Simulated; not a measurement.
# Gaps and decay in ZnCl2/SnS2 stacks, part 3 of 4

Aim: gap, minibands and decay constants of ZnCl2/SnS2 superlattices of several periods. The crystals are ZnCl2 1T layers and SnS2 1T layers, on a common net of side 3.68 Å (+2.2 % and +0.0 % against typed lattice constants near PBE's). Layer spacings come from each crystal relaxed along the normal on that net, and the joins take the mean spacing. The stacks are then relaxed. The first steps treat the bulk crystals alone.

PBE+D3(BJ) DFT, plane waves, PAW files (the session's first sound run).

So far, gap on path (eV): step 3 (the bulk crystal and its band edges, strain 0.0222, crystal ZnCl2 1T layers) 3.86; step 5 (band edges, strain 0, crystal SnS2 1T layers) 1.19.

### 7. Band edges of the superlattice, atomic layers of each crystal 12×6

This step: PBE DFT, plane waves, PAW files.

The band edges of this cell are searched, off the mesh as well. The next step's energy window follows from its gap.

Input file input.yaml:

```yaml
crystal:
  lattice:
    - [3.68, 0.0, 0.0]
    - [-1.84, 3.1869734859, 0.0]
    - [0.0, 0.0, 34.3919046282]
  atoms:
    - { symbol: Cl, position: [0.3333333333, 0.6666666667, 0.0012932614] }
    - { symbol: Zn, position: [0.0, 0.0, 0.0396605737] }
    - { symbol: Cl, position: [0.6666666667, 0.3333333333, 0.0780749148] }
    - { symbol: Cl, position: [0.3333333333, 0.6666666667, 0.1663502948] }
    - { symbol: Zn, position: [0.0, 0.0, 0.2047898864] }
    - { symbol: Cl, position: [0.6666666667, 0.3333333333, 0.2432385621] }
    - { symbol: Cl, position: [0.3333333333, 0.6666666667, 0.3310608748] }
    - { symbol: Zn, position: [0.0, 0.0, 0.3695095505] }
    - { symbol: Cl, position: [0.6666666667, 0.3333333333, 0.4079491421] }
    - { symbol: Cl, position: [0.3333333333, 0.6666666667, 0.4962245221] }
    - { symbol: Zn, position: [0.0, 0.0, 0.5346388632] }
    - { symbol: Cl, position: [0.6666666667, 0.3333333333, 0.5730061755] }
    - { symbol: S, position: [0.3333333333, 0.6666666667, 0.6604301294] }
    - { symbol: Sn, position: [0.0, 0.0, 0.7032427078] }
    - { symbol: S, position: [0.6666666667, 0.3333333333, 0.7460756223] }
    - { symbol: S, position: [0.3333333333, 0.6666666667, 0.8282238146] }
    - { symbol: Sn, position: [0.0, 0.0, 0.8710567291] }
    - { symbol: S, position: [0.6666666667, 0.3333333333, 0.9138693075] }
kpoints:
  mp_grid: { grid: [8, 8, 2] }
  band_path: { path: [VBM, CBM], npoints: 24 }
scf:
  occupations: { method: fixed }
  max_iter: 120
hamiltonian:
  xc: pbe
output:
  eigenvalues: true
  write_potential: true
  write_density: true
  volumetric_format: npy
  elf: true
```

Started as:

```sh
$ dft run input.yaml --threads 4 --pin off --max-ram 8192MiB --backend cpu --events-out ev --progress --plain --runs-dir out
```

Numbers of over 12 decimals in the logs are rounded to 6 here.

The log of the run:

```text
[...]
Crystal: 18 atoms, lattice volume = 403.350 Å³
Basis set: ecut = 420 eV, 7891 PW (Γ)
Bands: 96, of which v1, the nominal top of the filled ones, is band 78 counted from 1 (77 counted from 0)
Symmetry: 12 space group operations
[...]
k-points: 20 of 128
[...]
SCF iter   1: F=—  HF=-37583.781037 eV  |F-HF|=—  |Δ(HF+E_count)|=         —  Δρ=1.21e-3  dr2=1.85e-2  ethr=1.77e-3  ⟨swp⟩=4.6  Hψ=6808  notcnv=0  defer=319
[...]
SCF iter   8: F=-37583.778126 eV  HF=-37583.778126 eV  |F-HF|=1.44e-8  |Δ(HF+E_count)|=   2.27e-8  Δρ=3.03e-6  dr2=6.28e-8  ethr=6.41e-11  ⟨swp⟩=13.7  Hψ=11238  notcnv=0
SCF 1 converged in 8 iterations: F = -37583.778126 eV  dr2 = 6.28e-8
[...]
SCF converged after 8 iterations
Free energy (F): -37583.778126 eV
[...]
Internal energy: -37583.778126 eV  (E = F + TS)
E sigma→0 (E₀):  -37583.778126 eV
Fermi energy:    4.699345 eV
[...]
--- Band table (eV; the first three rows and the last of 20) ---
  k-point 0: bands = [... 74 lower, 4.4516, 4.4961, 4.5367, 4.5367, 6.8231, 7.4028, 7.4888, 7.8287, ... 14 higher]
  k-point 1: bands = [... 74 lower, 4.4516, 4.4943, 4.5367, 4.5367, 6.8265, 7.3520, 7.5723, 7.7716, ... 14 higher]
  k-point 2: bands = [... 74 lower, 4.0245, 4.5345, 4.5981, 4.6490, 7.4442, 7.6228, 7.9832, 8.1362, ... 14 higher]
  k-point 19: bands = [... 74 lower, 3.6406, 3.8810, 4.2362, 4.3996, 7.0039, 7.4494, 8.5903, 8.6777, ... 14 higher]
```

Run time: 1.8 min. Hardware: 4 threads of Arm Neoverse V2, shared host; peak memory 1.6 GiB.

Numbers from this step:

* free energy: -37583.7781 eV
* gap on the k-mesh: 1.533 eV
* gap on path: 1.533 eV, by band count; negative where bands overlap
* edge places on path: 0, 0.6539 1/A along the path

The electronic bands at the labelled points (eV, zero at the Fermi level (highest filled level under fixed occupations); v1 is the highest filled band, c1 the lowest empty one):

| point | v4 | v3 | v2 | v1 | c1 | c2 | c3 | c4 |
| --- | --- | --- | --- | --- | --- | --- | --- | --- |
| VBM | -0.71 | -0.53 | -0.42 | 0.00 | 2.85 | 2.92 | 3.83 | 3.85 |
| halfway | -0.74 | -0.43 | -0.33 | -0.21 | 1.99 | 2.25 | 3.56 | 3.65 |
| CBM | -0.71 | -0.52 | -0.46 | -0.24 | 1.53 | 1.67 | 3.32 | 3.34 |

Valence density in the ca plane at fractional y = 0.000, with atoms of Zn and Sn within 0.2 Å of it. It is the smooth field of the valence electrons, not physical close to the nuclei.

Ten steps, logarithmic in the rise over the least value, from '0' (0 e/Å³) to '9' (33 e/Å³), each cell a mean:
```
41000000000026862000000000013676310000000001
21000000000013431000000000012444210000000001
10000000000011111000000000111121111000000011
01110000001110001110000001111101111100000111
11110000011110001111000001111000111100000111
01110000011110001111000001111000111100000111
01100000001110001110000000111111111000000011
10000000000011221000000000011232110000000001
31000000000024652000000000013565310000000001
41000000000037983100000000014787410000000001
```
Columns run along c (16.0 Å, from fractional 0.38 to 0.85 of the cell), rows up along a (3.7 Å). Atoms in or near the plane, at fractional coordinates: Zn at (0.53, 0.00), Sn at (0.70, 0.00).

ELF in the ca plane at fractional y = 0.000, with atoms of Zn and Sn within 0.2 Å of it. It is the smooth field of the valence electrons, not physical close to the nuclei.

Ten even steps from '0' (0.00) to '9' (0.76), each cell a mean:
```
11100011000000001100011100000001110001100000
21111112110000121111111210000012111111111000
53211135541002455311124553000355421113554200
97411379873004898621258986101689841136897400
98511589984015999731269997202799962148998500
98411489983005899731269996102799951137998400
75211257752003677421136774101577631125776300
32111123320001233111112331000133211112332100
11100111000000011110011100000001110011110000
11000011000000001100011000000001110001100000
```
Columns run along c (16.0 Å, from fractional 0.00 to 0.47 of the cell), rows up along a (3.7 Å). Atoms in or near the plane, at fractional coordinates: Zn at (0.04, 0.00), Zn at (0.20, 0.00), Zn at (0.37, 0.00).

Electrostatic potential energy in the ca plane at fractional y = 0.000, with atoms of Zn and Sn within 0.2 Å of it. With pseudopotentials it is smooth inside the atoms' cores, unlike the true potential.

Ten even steps from '0' (-34 eV) to '9' (11 eV), each cell a mean:
```
86200168999999998410038999999999720015899999
98522589999999998742368999999999853247999999
98877889999999999887789999999999987788999999
99999999999999999999999999999999999999999999
88999988899999988999998899999998899999889999
89999998999999988999998899999998899999899999
99888899999999999988889999999999988889999999
98755689999999999864578999999999875568999999
97310379999999998520148999999999841026899999
86100168999999998400027999999999720004899999
```
Columns run along c (16.0 Å, from fractional 0.00 to 0.47 of the cell; values clipped at the 3rd and 97th percentile), rows up along a (3.7 Å). Atoms in or near the plane, at fractional coordinates: Zn at (0.04, 0.00), Zn at (0.20, 0.00), Zn at (0.37, 0.00).

The searched edges give 1.53 eV, as on the mesh.

### 8. Minibands and complex bands along the stacking, atomic layers of each crystal 12×6, gap between the searched band edges 1.53303 eV

This step: PBE DFT, plane waves, PAW files; complex bands by layer matching along the plane's normal.

The whole cell is now the period, so open channels are minibands and Im kz is the decay through the stack.

input.yaml: that of step 7 with these lines changed.

```diff
@@ -26,3 +26,2 @@
   mp_grid: { grid: [8, 8, 2] }
-  band_path: { path: [VBM, CBM], npoints: 24 }
 scf:
@@ -34,5 +33,6 @@
   eigenvalues: true
-  write_potential: true
-  write_density: true
-  volumetric_format: npy
-  elf: true
+  transmission:
+    leads: [[0, 0]]
+    kpoints: [[0.0, 0.0], [-0.5, 0.0]]
+    e_range: [-1.5, 3.03]
+    de: 0.06
```

The log of the run:

```text
[...]
Crystal: 18 atoms, lattice volume = 403.350 Å³
Basis set: ecut = 420 eV, 7891 PW (Γ)
Bands: 96, of which v1, the nominal top of the filled ones, is band 78 counted from 1 (77 counted from 0)
Symmetry: 12 space group operations
[...]
k-points: 20 of 128
[...]
SCF iter   1: F=—  HF=-37583.781037 eV  |F-HF|=—  |Δ(HF+E_count)|=         —  Δρ=1.21e-3  dr2=1.85e-2  ethr=1.77e-3  ⟨swp⟩=4.6  Hψ=6808  notcnv=0  defer=319
[...]
SCF iter   8: F=-37583.778126 eV  HF=-37583.778126 eV  |F-HF|=1.44e-8  |Δ(HF+E_count)|=   2.27e-8  Δρ=3.03e-6  dr2=6.28e-8  ethr=6.41e-11  ⟨swp⟩=13.7  Hψ=11238  notcnv=0
SCF 1 converged in 8 iterations: F = -37583.778126 eV  dr2 = 6.28e-8
[...]
transmission: 45 of 90 steps passed
transmission: 90 of 90 steps passed
SCF converged after 8 iterations
Free energy (F): -37583.778126 eV
[...]
Internal energy: -37583.778126 eV  (E = F + TS)
E sigma→0 (E₀):  -37583.778126 eV
Fermi energy:    4.699345 eV
[...]
--- Band table (eV; the first three rows and the last of 20) ---
  k-point 0: bands = [... 74 lower, 4.4516, 4.4961, 4.5367, 4.5367, 6.8231, 7.4028, 7.4888, 7.8287, ... 14 higher]
  k-point 1: bands = [... 74 lower, 4.4516, 4.4943, 4.5367, 4.5367, 6.8265, 7.3520, 7.5723, 7.7716, ... 14 higher]
  k-point 2: bands = [... 74 lower, 4.0245, 4.5345, 4.5981, 4.6490, 7.4442, 7.6228, 7.9832, 8.1362, ... 14 higher]
  k-point 19: bands = [... 74 lower, 3.6406, 3.8810, 4.2362, 4.3996, 7.0039, 7.4494, 8.5903, 8.6777, ... 14 higher]
--- Transmission ---
  basis      : 109 plane waves across, 45 finite elements along
  points     : 2, as listed
  energies   : 76 from -1.500000 to 3.000000 eV about the Fermi level, 0.060000 eV apart; the leads are filled to 0.766514 eV, and channels, transmission and decay are at 0.780000 eV
  crystal 0  : Cl8Zn4S4Sn2, at the sites [0, 0], period 34.3919 Å: whole cells are its period
    offset         : up to 0.0000 Å between an atom of the period and one for which it stands
    channels       : 0.000000e0 a spin
    conductance    : none, the energies end too early or step too widely for 300 K: set another output.transmission.e_range or a lower de, or, where they end at an eighth of basis.ecutwfc, a higher one
    slowest decay  : 0.2519 /Å at (0.0000, 0.0000)
```

Elapsed: 26 s, on 4 threads; peak memory 1.5 GiB; 90 s of CPU time.

This step gave:

```yaml
decay_constant_at_the_filling_level_zone_centre: 0.2519 Å⁻¹
decay_constant_at_the_filling_level_slowest_listed_point: 0.2519 Å⁻¹
```

Lower lead, k parallel (0, 0); values up to 0.524 1/Å, a degenerate pair printed once or twice; energies at which all values exceed this have no row. The Im kz of the slowest decaying states by energy, zero at the highest filled level on the SCF mesh:

| energy (eV) | decay 1 (Å⁻¹) | decay 2 (Å⁻¹) |
| --- | --- | --- |
| -1.50 | 0.0408 | 0.493 |
| -1.38 | 0.421 | - |
| -1.26 | 0.0443 | - |
| -1.14 | 0.0501 | - |
| -1.02 | 0.0588 | - |
| -0.90 | 0.110 | - |
| -0.78 | 0.135 | - |
| -0.66 | 0.150 | - |
| -0.54 | 0.158 | - |
| -0.42 | 0.160 | - |
| -0.30 | 0.148 | - |
| -0.18 | 0.118 | - |
| -0.06 | 0.177 | - |
| 0.00 | 0.191 | - |
| 0.06 | 0.202 | - |
| 0.18 | 0.217 | - |
| 0.30 | 0.229 | - |
| 0.42 | 0.238 | - |
| 0.54 | 0.244 | - |
| 0.66 | 0.249 | - |
| 0.84 | 0.253 | - |
| 0.96 | 0.253 | - |
| 1.08 | 0.252 | - |
| 1.20 | 0.249 | - |
| 1.32 | 0.245 | - |
| 1.44 | 0.238 | - |
| 1.56 | 0.229 | - |
| 1.68 | 0.217 | - |
| 1.80 | 0.202 | - |
| 1.92 | 0.180 | - |
| 2.04 | 0.144 | - |
| 2.16 | 0.104 | - |
| 2.28 | 0.129 | - |
| 2.40 | 0.122 | - |
| 2.52 | 0.0987 | - |
| 2.64 | 0.0342 | - |
| 2.76 | 0.0244 | - |
| 2.88 | 0.0171 | - |
| 3.00 | 0.0449 | - |

Lower lead, k parallel (-0.5, 0); values up to 0.524 1/Å, a degenerate pair printed once or twice; energies at which all values exceed this have no row. The Im kz of the slowest decaying states by energy, zero at the highest filled level on the SCF mesh:

| energy (eV) | decay 1 (Å⁻¹) | decay 2 (Å⁻¹) | decay 3 (Å⁻¹) |
| --- | --- | --- | --- |
| -1.50 | 0.0233 | 0.0419 | 0.139 |
| -1.38 | 0.0329 | 0.176 | - |
| -1.26 | 0.221 | 0.230 | - |
| -1.14 | 0.246 | 0.306 | - |
| -1.02 | 0.260 | 0.347 | - |
| -0.90 | 0.267 | 0.372 | - |
| -0.78 | 0.261 | 0.386 | - |
| -0.66 | 0.233 | 0.287 | 0.389 |
| -0.54 | 0.208 | 0.310 | 0.373 |
| -0.42 | 0.271 | 0.325 | 0.352 |
| -0.30 | 0.308 | 0.334 | 0.376 |
| -0.18 | 0.336 | 0.407 | - |
| -0.06 | 0.348 | 0.460 | - |
| 0.00 | 0.353 | 0.477 | - |
| 0.06 | 0.357 | 0.492 | - |
| 0.18 | 0.364 | 0.517 | - |
| 0.30 | 0.369 | - | - |
| 0.42 | 0.373 | - | - |
| 0.54 | 0.375 | - | - |
| 0.66 | 0.376 | - | - |
| 0.84 | 0.375 | - | - |
| 0.96 | 0.373 | - | - |
| 1.08 | 0.368 | - | - |
| 1.20 | 0.362 | - | - |
| 1.32 | 0.351 | - | - |
| 1.44 | 0.309 | 0.356 | - |
| 1.56 | 0.253 | 0.352 | - |
| 1.68 | 0.250 | 0.337 | - |
| 1.80 | 0.335 | - | - |
| 1.92 | 0.347 | - | - |
| 2.04 | 0.352 | - | - |
| 2.16 | 0.355 | - | - |
| 2.28 | 0.355 | - | - |
| 2.40 | 0.353 | - | - |
| 2.52 | 0.349 | - | - |
| 2.64 | 0.344 | - | - |
| 2.76 | 0.336 | - | - |
| 2.88 | 0.325 | - | - |
| 3.00 | 0.310 | - | - |

At the listed wavevectors the last open channel is at -1.08 eV and the next at +2.70 eV on the grid, wider than the gap, since narrow bands can fall between grid energies. At +0.78 eV, the grid energy nearest the filling level (the middle of the gap on the SCF mesh), the slowest state at the listed wavevectors decays with κ = 0.252 Å⁻¹, its amplitude falling by e over 4.0 Å.

### 9. Relaxing the interfaces, stack ZnCl2 3 / SnS2 12, atomic layers of each crystal 3×12

This step: PBE+D3(BJ) DFT, plane waves, PAW files.

System of this step: ZnCl2 (3) / SnS2 (12). The cell holds 15 atoms: 2 Cl, 1 Zn, 8 S and 4 Sn. Cell: a = 3.680 Å, b = 3.680 Å, c = 28.869 Å, α = 90.0°, β = 90.0°, γ = 120.0°. Regions: 0: ZnCl2, 3 atoms (2 Cl and 1 Zn); 1: SnS2, 12 atoms (8 S and 4 Sn). The structure's axis is c.

The stack is relaxed at a fixed cell, since the spacings at the joins were only estimated. The total length stays as laid.

Input file input.yaml:

```yaml
crystal:
  lattice:
    - [3.68, 0.0, 0.0]
    - [-1.84, 3.1869734859, 0.0]
    - [0.0, 0.0, 28.8694732242]
  atoms:
    - { symbol: Cl, position: [0.3333333333, 0.6666666667, 0.0] }
    - { symbol: Zn, position: [0.0, 0.0, 0.0458114948] }
    - { symbol: Cl, position: [0.6666666667, 0.3333333333, 0.0916229897] }
    - { symbol: S, position: [0.3333333333, 0.6666666667, 0.1938031947] }
    - { symbol: Sn, position: [0.0, 0.0, 0.244878243] }
    - { symbol: S, position: [0.6666666667, 0.3333333333, 0.2959532913] }
    - { symbol: S, position: [0.3333333333, 0.6666666667, 0.3944253626] }
    - { symbol: Sn, position: [0.0, 0.0, 0.4455004109] }
    - { symbol: S, position: [0.6666666667, 0.3333333333, 0.4965754592] }
    - { symbol: S, position: [0.3333333333, 0.6666666667, 0.5950475305] }
    - { symbol: Sn, position: [0.0, 0.0, 0.6461225788] }
    - { symbol: S, position: [0.6666666667, 0.3333333333, 0.6971976271] }
    - { symbol: S, position: [0.3333333333, 0.6666666667, 0.7956696984] }
    - { symbol: Sn, position: [0.0, 0.0, 0.8467447467] }
    - { symbol: S, position: [0.6666666667, 0.3333333333, 0.897819795] }
kpoints:
  mp_grid: { grid: [8, 8, 2] }
scf:
  occupations: { method: fixed }
  max_iter: 120
hamiltonian:
  xc: pbe
  dispersion: d3bj
output:
  eigenvalues: false
  forces: true
relax:
  f_tol: 0.02
  max_steps: 40
```

The log of the run:

```text
[...]
Crystal: 15 atoms, lattice volume = 338.583 Å³
Basis set: ecut = 420 eV, 6589 PW (Γ), exchange–correlation on 50×50×400 points (8 copies of the dense FFT grid, shifted against one another)
Bands: 80, of which v1, the nominal top of the filled ones, is band 65 counted from 1 (64 counted from 0)
Symmetry: 12 space group operations
[...]
k-points: 20 of 128
[...]
SCF iter   1: F=—  HF=-36803.481441 eV  |F-HF|=—  |Δ(HF+E_count)|=         —  Δρ=1.21e-3  dr2=1.51e-2  ethr=1.77e-3  ⟨swp⟩=4.8  Hψ=5322  notcnv=0  defer=242
[...]
SCF iter   7: F=-36803.477647 eV  HF=-36803.477647 eV  |F-HF|=3.39e-7  |Δ(HF+E_count)|=   2.05e-6  Δρ=1.33e-5  dr2=6.78e-7  ethr=7.69e-9  ⟨swp⟩=3.0  Hψ=5037  notcnv=0
SCF 1 converged in 7 iterations: F = -36803.477647 eV  dr2 = 6.78e-7
[...]
relax step   1: F+E_penalty+E_count = -36803.47764681 eV  Δ(F+E_penalty+E_count) = +0.000e0 eV  max|allowed force component| = 3.801e-2 eV/Å  Δτ_max = 0.0000 Å  (7 SCF iters, dr2 threshold 1.00e-5 eV, accepted)
[...]
SCF iter   8: F=-36803.475925 eV  HF=-36803.475925 eV  |F-HF|=5.37e-9  |Δ(HF+E_count)|=   5.39e-7  Δρ=2.51e-6  dr2=4.66e-8  ethr=7.69e-11  ⟨swp⟩=5.0  Hψ=5613  notcnv=0
SCF 2 converged in 8 iterations: F = -36803.475925 eV  dr2 = 4.66e-8
relax step   2: F+E_penalty+E_count = -36803.47592494 eV  Δ(F+E_penalty+E_count) = +1.722e-3 eV  max|allowed force component| = 4.078e-2 eV/Å  Δτ_max = 0.0872 Å  (8 SCF iters, rejected (line search))
SCF iter   1: F=—  HF=-36803.485586 eV  |F-HF|=—  |Δ(HF+E_count)|=         —  Δρ=3.41e-3  dr2=4.38e-2  ethr=3.69e-4  ⟨swp⟩=4.8  Hψ=3157  notcnv=0  defer=231
[...]
SCF iter   8: F=-36803.478406 eV  HF=-36803.478406 eV  |F-HF|=3.66e-8  |Δ(HF+E_count)|=   2.54e-7  Δρ=2.60e-6  dr2=3.56e-8  ethr=7.69e-11  ⟨swp⟩=4.7  Hψ=5600  notcnv=0
SCF 3 converged in 8 iterations: F = -36803.478406 eV  dr2 = 3.56e-8
relax step   3: F+E_penalty+E_count = -36803.47840612 eV  Δ(F+E_penalty+E_count) = -7.593e-4 eV  max|allowed force component| = 1.193e-2 eV/Å  Δτ_max = 0.0424 Å  (8 SCF iters, accepted)
SCF iter   1: F=—  HF=-36803.480141 eV  |F-HF|=—  |Δ(HF+E_count)|=         —  Δρ=1.63e-3  dr2=1.01e-2  ethr=7.71e-5  ⟨swp⟩=4.7  Hψ=3133  notcnv=0  defer=236
[...]
SCF iter   7: F=-36803.478510 eV  HF=-36803.478509 eV  |F-HF|=4.46e-8  |Δ(HF+E_count)|=   2.88e-7  Δρ=3.21e-6  dr2=3.45e-8  ethr=7.69e-11  ⟨swp⟩=5.0  Hψ=5937  notcnv=0
SCF 4 converged in 7 iterations: F = -36803.478510 eV  dr2 = 3.45e-8
relax step   4: F+E_penalty+E_count = -36803.47850951 eV  Δ(F+E_penalty+E_count) = -1.034e-4 eV  max|allowed force component| = 1.301e-2 eV/Å  Δτ_max = 0.0264 Å  (7 SCF iters, accepted)
SCF converged after 7 iterations
Free energy (F): -36803.478510 eV
[...]
Internal energy: -36803.478510 eV  (E = F + TS)
E sigma→0 (E₀):  -36803.478510 eV
Fermi energy:    6.042832 eV
[...]
--- Forces (eV/Å), atoms counted from 1 ---
  atom   1  Cl     0.00000000     0.00000000    -0.00755975
  atom   2  Zn    -0.00000000     0.00000000     0.00000000
  atom   3  Cl     0.00000000    -0.00000000     0.00755975
  atom   4  S     -0.00000000     0.00000000     0.00070132
  atom   5  Sn    -0.00000000    -0.00000000    -0.00233081
  atom   6  S     -0.00000000    -0.00000000    -0.00677913
  atom   7  S     -0.00000000     0.00000000    -0.00110502
  atom   8  Sn    -0.00000000     0.00000000     0.00191183
  atom   9  S      0.00000000    -0.00000000     0.01301446
  atom  10  S      0.00000000     0.00000000    -0.01301446
  atom  11  Sn     0.00000000    -0.00000000    -0.00191183
  atom  12  S     -0.00000000    -0.00000000     0.00110502
  atom  13  S      0.00000000     0.00000000     0.00677913
  atom  14  Sn     0.00000000     0.00000000     0.00233081
  atom  15  S      0.00000000    -0.00000000    -0.00070132
  max |Σ_I F_I| component: 3.70e-17 eV/Å
--- Relaxed structure (4 steps of the walk, 3 accepted, 0 SCFs on fresh bases) ---
  F+E_penalty+E_count = -36803.47850951 eV   max|allowed force component| = 1.301e-2 eV/Å
  atoms:
    - { symbol: Cl, position: [0.333333, 0.666667, 0.000134426] }
    - { symbol: Zn, position: [0, 0, 0.045811] }
    - { symbol: Cl, position: [0.666667, 0.333333, 0.091489] }
    - { symbol: S, position: [0.333333, 0.666667, 0.195341] }
    - { symbol: Sn, position: [0, 0, 0.246391] }
    - { symbol: S, position: [0.666667, 0.333333, 0.297457] }
    - { symbol: S, position: [0.333333, 0.666667, 0.394512] }
    - { symbol: Sn, position: [0, 0, 0.445543] }
    - { symbol: S, position: [0.666667, 0.333333, 0.496572] }
    - { symbol: S, position: [0.333333, 0.666667, 0.595051] }
    - { symbol: Sn, position: [0, 0, 0.646080] }
    - { symbol: S, position: [0.666667, 0.333333, 0.697111] }
    - { symbol: S, position: [0.333333, 0.666667, 0.794166] }
    - { symbol: Sn, position: [0, 0, 0.845232] }
    - { symbol: S, position: [0.666667, 0.333333, 0.896282] }
[...]
```

Wall time 22 s (4 threads); peak memory 1.2 GiB; 86 s of CPU time.

Relaxation path:

| step | energy less that of the first step (eV) | largest force component (eV/Å) |
| --- | --- | --- |
| 1 | 0.0000 | 0.0380 |
| 2 | 0.0017 | 0.0408 |
| 3 | -0.0008 | 0.0119 |
| 4 | -0.0009 | 0.0130 |

Relaxation step 2 was tried and not accepted.

The run keeps the 12 symmetry operations that it works with, so distortions that break them were not tested.

The atoms that moved most (Å):

| atom | dx | dy | dz | length |
| --- | --- | --- | --- | --- |
| S15 | 0.000 | 0.000 | -0.044 | 0.044 |
| S4 | 0.000 | 0.000 | 0.044 | 0.044 |
| Sn14 | 0.000 | 0.000 | -0.044 | 0.044 |
| Sn5 | 0.000 | 0.000 | 0.044 | 0.044 |
| S13 | 0.000 | 0.000 | -0.043 | 0.043 |
| S6 | 0.000 | 0.000 | 0.043 | 0.043 |

This step gave:

| Property | Result |
| --- | --- |
| free energy | -36803.4785 eV |
| Fermi energy | 6.043 eV |

The largest force component on a free atom ends at 0.013 eV/Å.

(Continued in part 4 of 4.)

[Logs are printed without paths, hosts, clocks, repeated set-up lines and the standing remarks that a program may print on its own settings, such as how far it seeks lower states.]

[Hosts, paths, dates, database ids (printed as entryN), source tags and the programs' standing remarks are cut or masked in the printed files.]
